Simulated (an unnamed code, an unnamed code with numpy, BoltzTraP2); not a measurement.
## Strain and the band edges of Rb3TeF (invented, antiperovskite type)

What does a small strain do to the gap and valleys of Rb3TeF (invented, antiperovskite type)? The cell was relaxed beforehand at this level; its volume lies 24.2 % under that of the starting entry.

Method: DFT PBEsol, scalar-relativistic, plane waves, PAW, in the unnamed code.

Report form: the programs' logs are mostly left out.

### Step 1. The structure

It takes space group Pm-3m (No. 221, cubic). The conventional cell has a = 6.803 Å, b = 6.803 Å, c = 6.803 Å, α = 90.00°, β = 90.00°, γ = 90.00°. F has 12 Rb at 4.81 Å nearest. Nearest to Te lie 6 Rb at 3.40 Å. Nearest to Rb lie 2 Te at 3.40 Å. Farther neighbours and most contacts between anions are not listed.

### Step 2. Tighter thresholds

The runs that follow take small differences, which need a base closer to rest than an ordinary relaxation gives.

Contents of input.yaml:

```yaml
crystal:
  lattice:
    - [6.8025882654, 0.0, 0.0]
    - [0.0, 6.8025882654, 0.0]
    - [0.0, 0.0, 6.8025882654]
  atoms:
    - { symbol: F, position: [0.0, 0.0, 0.0] }
    - { symbol: Te, position: [0.5, 0.5, 0.5] }
    - { symbol: Rb, position: [0.5, 0.5, 0.0] }
    - { symbol: Rb, position: [0.5, 0.0, 0.5] }
    - { symbol: Rb, position: [0.0, 0.5, 0.5] }
kpoints:
  mp_grid: { grid: [4, 4, 4] }
hamiltonian:
  xc: pbesol
scf:
  occupations: { method: fixed }
output:
  forces: true
  stress: true
  eigenvalues: true
relax:
  adjacent_minimum: "off"
  f_tol: 0.001
  max_steps: 60
  cell: { stress_tol: 0.01 }
```

Started as:

```
$ dft run input.yaml --threads 4 --pin off --max-ram 9216MiB --backend cpu --events-out ev --progress --plain --runs-dir out
```

The job ended after 1.6 s (4 threads of AMD EPYC 9R45, shared host; peak memory 0.71 GiB; 5.8 s of CPU time).

Little changed from the start: no atom moved by 0.005 Å and no cell edge by 0.1 %.

Numbers from this step:

```yaml
free_energy: -17355.6823 eV
pressure: -0.003382 GPa
energy_per_atom: -3471.1365 eV
volume_per_atom: 62.96 Å³
vbm_k: 0, 0, 0
cbm_k: 0, 0, 0
gap_on_the_ground_state_mesh: 1.784 eV
direct_gap_on_the_ground_state_mesh: 1.784 eV
```

### Step 3. Curvature at the band edges

Central differences along 13 directions give the curvature at each extremum. Two step lengths are used, which the caption names.

input.yaml, the sections that differ from step 2:

```yaml
scf:
  occupations: { method: gaussian, width: 0.01 }
  n_extra_bands: 11
output:
  eigenvalues: true
  eigenstates:
    kpoints:
      - [0.0, 0.0, 0.0]
      - [0.008661324, 0.0, 0.0]
      - [0.0, 0.008661324, 0.0]
      - [0.0, 0.0, 0.008661324]
      - [0.006124481, 0.006124481, 0.0]
      - [0.006124481, -0.006124481, 0.0]
      - [0.006124481, 0.0, 0.006124481]
      - [0.006124481, 0.0, -0.006124481]
      [... 98 more points cut here ...]
checkpoint:
  read: start.run
  write: ck
  compress: false
  write_wavefunctions: false
  write_every: 100000
# crystal, kpoints, hamiltonian: as in step 2
# relax: removed
```

The job ended after 5.5 s (4 threads; peak memory 0.94 GiB; 21 s of CPU time).

Numbers from this step:

```yaml
free_energy: -17355.6827 eV
gap: 1.783 eV
gap_on_the_ground_state_mesh: 1.783 eV
direct_gap_on_the_ground_state_mesh: 1.783 eV
least_direct_gap_at_the_extrema: 1.783 eV
```

Principal masses from central differences at 0.008 and 0.03 1/Å; none where several bands meet, where no mass tensor could be fitted or where the gap at the point is too small for a parabola. Band extrema:

```csv
band,point,k1,k2,k3,valleys in the zone,degeneracy,E - E_VBM (eV),direct gap there (eV),m1 (m_e),m2 (m_e),m3 (m_e),DOS mass of one valley (m_e),conductivity mass (m_e),non-parabolicity (1/eV)
conduction,Γ,0,0,0,1,1,1.783,1.783,0.48,0.48,0.48,0.48,0.48,-
valence,Γ,0,0,0,1,3,0,1.783,-,-,-,-,-,-
```

The refined gap is 1.783 eV, within a few meV of the value on the ground-state mesh. The valence top is threefold here, which spin–orbit coupling would split.

### Step 4. Strained cell: uniform, +0.5 %

Uniform scaling of the cell gives the volume potentials and the stiffness against it.

The cell differs from the one that the last finished run ended in (a 6.803 → 6.837 Å, b 6.803 → 6.837 Å, c 6.803 → 6.837 Å).

Contents of input.yaml:

```yaml
crystal:
  lattice:
    - [6.8366012067, 0.0, 0.0]
    - [0.0, 6.8366012067, 0.0]
    - [0.0, 0.0, 6.8366012067]
  atoms:
    - { symbol: F, position: [0.0, 0.0, 0.0] }
    - { symbol: Te, position: [0.5, 0.5, 0.5] }
    - { symbol: Rb, position: [0.5, 0.5, 0.0] }
    - { symbol: Rb, position: [0.5, 0.0, 0.5] }
    - { symbol: Rb, position: [0.0, 0.5, 0.5] }
kpoints:
  mp_grid: { grid: [4, 4, 4] }
hamiltonian:
  xc: pbesol
scf:
  occupations: { method: gaussian, width: 0.01 }
  n_extra_bands: 9
output:
  forces: true
  stress: true
  eigenvalues: true
  eigenstates: { kpoints: [[0.0, 0.0, 0.0], [0.0, 0.0, 0.0]] }
  write_potential: true
  volumetric_format: npy
```

Run time: 1.2 s. Hardware: 4 threads; peak memory 0.7 GiB; 4 s of CPU time.

From the run's Fermi level; bands 1 to 25 are filled. Levels at the listed points:

| k1 | k2 | k3 | band 23 (eV) | band 24 (eV) | band 25 (eV) | band 26 (eV) | band 27 (eV) | band 28 (eV) |
| --- | --- | --- | --- | --- | --- | --- | --- | --- |
| 0 | 0 | 0 | -0.8882 | -0.8882 | -0.8882 | 0.8881 | 2.925 | 2.925 |
| 0 | 0 | 0 | -0.8882 | -0.8882 | -0.8882 | 0.8881 | 2.925 | 2.925 |

The pressure is -0.12 GPa.

The run ends at a pressure of -0.12 GPa.

### Step 5. Strained cell: uniform, -0.5 %

The opposite sign, so that central differences cancel the even orders.

The cell differs from the one that the last finished run ended in (a 6.837 → 6.769 Å, b 6.837 → 6.769 Å, c 6.837 → 6.769 Å).

input.yaml, as its differences from that of step 4:

```diff
@@ -2,5 +2,5 @@
   lattice:
-    - [6.8366012067, 0.0, 0.0]
-    - [0.0, 6.8366012067, 0.0]
-    - [0.0, 0.0, 6.8366012067]
+    - [6.7685753241, 0.0, 0.0]
+    - [0.0, 6.7685753241, 0.0]
+    - [0.0, 0.0, 6.7685753241]
   atoms:
```

Run time: 1.1 s. Hardware: 4 threads; peak memory 0.7 GiB.

From the run's Fermi level; bands 1 to 25 are filled. Levels at the listed points:

```csv
k1,k2,k3,band 23 (eV),band 24 (eV),band 25 (eV),band 26 (eV),band 27 (eV),band 28 (eV)
0,0,0,-0.8935,-0.8935,-0.8935,0.8935,2.948,2.948
0,0,0,-0.8935,-0.8935,-0.8935,0.8935,2.948,2.948
```

The pressure is 0.12 GPa.

The run ends at a pressure of 0.12 GPa.

### Step 6. Strained cell: along z, +0.5 %

A stretch along z lowers the symmetry: it can split degenerate edges and shift valleys on the z axis against those on x and y.

The cell differs from the one that the last finished run ended in (a 6.769 → 6.803 Å, b 6.769 → 6.803 Å, c 6.769 → 6.837 Å).

input.yaml, as its differences from that of step 5:

```diff
@@ -2,5 +2,5 @@
   lattice:
-    - [6.7685753241, 0.0, 0.0]
-    - [0.0, 6.7685753241, 0.0]
-    - [0.0, 0.0, 6.7685753241]
+    - [6.8025882654, 0.0, 0.0]
+    - [0.0, 6.8025882654, 0.0]
+    - [0.0, 0.0, 6.8366012067]
   atoms:
```

Run time: 1.7 s. Hardware: 4 threads; peak memory 0.74 GiB; 6.1 s of CPU time.

From the run's Fermi level; bands 1 to 25 are filled. Levels at the listed points:

```csv
k1,k2,k3,band 23 (eV),band 24 (eV),band 25 (eV),band 26 (eV),band 27 (eV),band 28 (eV)
0,0,0,-0.8993,-0.8895,-0.8895,0.8895,2.92,2.945
0,0,0,-0.8993,-0.8895,-0.8895,0.8895,2.92,2.945
```

At this level the gap is 1.78 eV on the k-mesh of the self-consistent run, which can miss the band edges.

### Step 7. Strained cell: along z, -0.5 %

The same strain reversed: the difference of the two runs gives the linear term.

The cell differs from the one that the last finished run ended in (c 6.837 → 6.769 Å).

input.yaml, as its differences from that of step 6:

```diff
@@ -4,3 +4,3 @@
     - [0.0, 6.8025882654, 0.0]
-    - [0.0, 0.0, 6.8366012067]
+    - [0.0, 0.0, 6.7685753241]
   atoms:
```

It took 1.6 s on 4 threads; peak memory 0.74 GiB.

From the run's Fermi level; bands 1 to 25 are filled. Levels at the listed points:

```
k1  k2  k3  band 23 (eV)  band 24 (eV)  band 25 (eV)  band 26 (eV)  band 27 (eV)  band 28 (eV)
 0   0   0       -0.9013       -0.9013       -0.8887        0.8887         2.925          2.95
 0   0   0       -0.9013       -0.9013       -0.8887        0.8887         2.925          2.95
```

The run ends at a pressure of 0.04 GPa.

### Step 8. Strained cell: shear along [111], +0.5 %

A shear along [111] gives the trigonal potential and C44.

The cell differs from the one that the last finished run ended in (c 6.769 → 6.803 Å, α 90.0 → 89.4°, β 90.0 → 89.4°, γ 90.0 → 89.4°).

input.yaml, as its differences from that of step 7:

```diff
@@ -2,5 +2,5 @@
   lattice:
-    - [6.8025882654, 0.0, 0.0]
-    - [0.0, 6.8025882654, 0.0]
-    - [0.0, 0.0, 6.7685753241]
+    - [6.8025882654, 0.0340129413, 0.0340129413]
+    - [0.0340129413, 6.8025882654, 0.0340129413]
+    - [0.0340129413, 0.0340129413, 6.8025882654]
   atoms:
```

Run time: 1.4 s. Hardware: 4 threads; peak memory 0.71 GiB.

From the run's Fermi level; bands 1 to 25 are filled. Levels at the listed points:

| k1 | k2 | k3 | band 23 (eV) | band 24 (eV) | band 25 (eV) | band 26 (eV) | band 27 (eV) | band 28 (eV) |
| --- | --- | --- | --- | --- | --- | --- | --- | --- |
| 0 | 0 | 0 | -0.8979 | -0.8909 | -0.8909 | 0.8909 | 2.937 | 2.937 |
| 0 | 0 | 0 | -0.8979 | -0.8909 | -0.8909 | 0.8909 | 2.937 | 2.937 |

The run ends at a pressure of 0.00 GPa.

### Step 9. Strained cell: shear along [111], -0.5 %

The cell differs from the one that the last finished run ended in (α 89.4 → 90.6°, β 89.4 → 90.6°, γ 89.4 → 90.6°).

input.yaml, as its differences from that of step 8:

```diff
@@ -2,5 +2,5 @@
   lattice:
-    - [6.8025882654, 0.0340129413, 0.0340129413]
-    - [0.0340129413, 6.8025882654, 0.0340129413]
-    - [0.0340129413, 0.0340129413, 6.8025882654]
+    - [6.8025882654, -0.0340129413, -0.0340129413]
+    - [-0.0340129413, 6.8025882654, -0.0340129413]
+    - [-0.0340129413, -0.0340129413, 6.8025882654]
   atoms:
```

Elapsed: 1.4 s, on 4 threads; peak memory 0.71 GiB.

From the run's Fermi level; bands 1 to 25 are filled. Levels at the listed points:

| k1 | k2 | k3 | band 23 (eV) | band 24 (eV) | band 25 (eV) | band 26 (eV) | band 27 (eV) | band 28 (eV) |
| --- | --- | --- | --- | --- | --- | --- | --- | --- |
| 0 | 0 | 0 | -0.8971 | -0.8971 | -0.8895 | 0.8895 | 2.936 | 2.936 |
| 0 | 0 | 0 | -0.8971 | -0.8971 | -0.8895 | 0.8895 | 2.936 | 2.936 |

The run ends at a pressure of 0.00 GPa.

### Step 10. Deformation potentials

Levels of different cells share no zero. Differences between bands need none; single edges are taken against the potential at the nuclei and a deep semicore band.

This step: DFT PBEsol, scalar-relativistic, plane waves, PAW (unnamed code with numpy post-processing).

Numbers from this step:

* bulk modulus: 8 GPa
* conduction volume potential: 0.028 eV, from the deepest semicore band
* valence volume potential: 0.387 eV, from the deepest semicore band
* C11: 22.9 GPa
* C12: 0.5 GPa
* C44: 1.3 GPa
* shear deformation potential b: -0.747 eV (Bir-Pikus, valence band at Γ)
* shear deformation potential d: -0.28 eV (Bir-Pikus, valence band at Γ)
* effective acoustic potentials: 0.03, 1.36 eV, electrons and holes, as the scattering model takes them: the volume part, with a shear part where a uniaxial potential or b and d were obtained; below cubic symmetry the r.m.s. over the strain directions that were run, each counted once
* volume deformation potential of the gap: -0.359 eV, dE_gap/dlnV
* pressure coefficient of the gap: 45 meV/GPa

Central differences at +-0.005; hydro per unit volume strain; trig: xy = yz = xz; mean over a degenerate set; potential at the nuclei: smooth potential under a Gaussian of 0.2 Å, mean over atoms; neither reference gives absolute potentials. Deformation, by row:

```csv
strain,band,point,kx (Å⁻¹),ky (Å⁻¹),kz (Å⁻¹),"dE/d(strain), from the electrostatic potential at the nuclei (eV)",the same from the deepest semicore band (eV),lowest branch less the mean (eV),highest branch less the mean (eV)
hydro,conduction,Γ,0,0,0,0.549,0.028,-,-
hydro,valence,Γ,0,0,0,0.908,0.387,0,0
zz,conduction,Γ,0,0,0,0.541,0.035,-,-
zz,valence,Γ,0,0,0,0.895,0.389,-1.493,0.747
trig,conduction,Γ,0,0,0,-0.007,0.006,-,-
trig,valence,Γ,0,0,0,-0.006,0.007,-0.969,0.485
```

One per cent more volume, by uniform scaling, moves the gap of 1.78 eV by -4 meV.

### Step 11. Outcome

| Item | Value |
| --- | --- |
| bulk modulus | 8 GPa |
| conduction volume potential | 0.028 eV, from the deepest semicore band |
| valence volume potential | 0.387 eV, from the deepest semicore band |
| C11 | 22.9 GPa |
| C12 | 0.5 GPa |
| C44 | 1.3 GPa |
| shear deformation potential b | -0.747 eV (Bir-Pikus, valence band at Γ) |
| shear deformation potential d | -0.28 eV (Bir-Pikus, valence band at Γ) |
| effective acoustic potentials | 0.03, 1.36 eV, electrons and holes, as the scattering model takes them: the volume part, with a shear part where a uniaxial potential or b and d were obtained; below cubic symmetry the r.m.s. over the strain directions that were run, each counted once |
| volume deformation potential of the gap | -0.359 eV, dE_gap/dlnV |
| pressure coefficient of the gap | 45 meV/GPa |

**Reading.** The gap changes by -0.36 eV per unit of uniform volume strain, and by 45 meV per GPa of hydrostatic pressure. Uniform shrinking of the cell opens the gap. Differences between bands need no reference. Shifts of a single edge depend on the reference, and neither one used here is absolute. Spin–orbit coupling is left out, which can shift and split bands of the heavier elements. The structure was built on a prototype and is not known to exist; its stability against other structures was not tested. A zone-centre mode is imaginary: this structure is unstable and would distort. Heavy hole masses rest on level differences of a few meV, which the changing plane-wave count disturbs at this cutoff; they can be off by a quarter.

[Launcher and loader lines and one remark on files are left out of these logs.]

[Logs are printed without paths, hosts, clocks, repeated set-up lines and the standing remarks that a program may print on its own settings, such as how far it seeks lower states.]

[Hosts, paths, dates, database ids (printed as entryN), source tags and the programs' standing remarks are cut or masked in the printed files.]
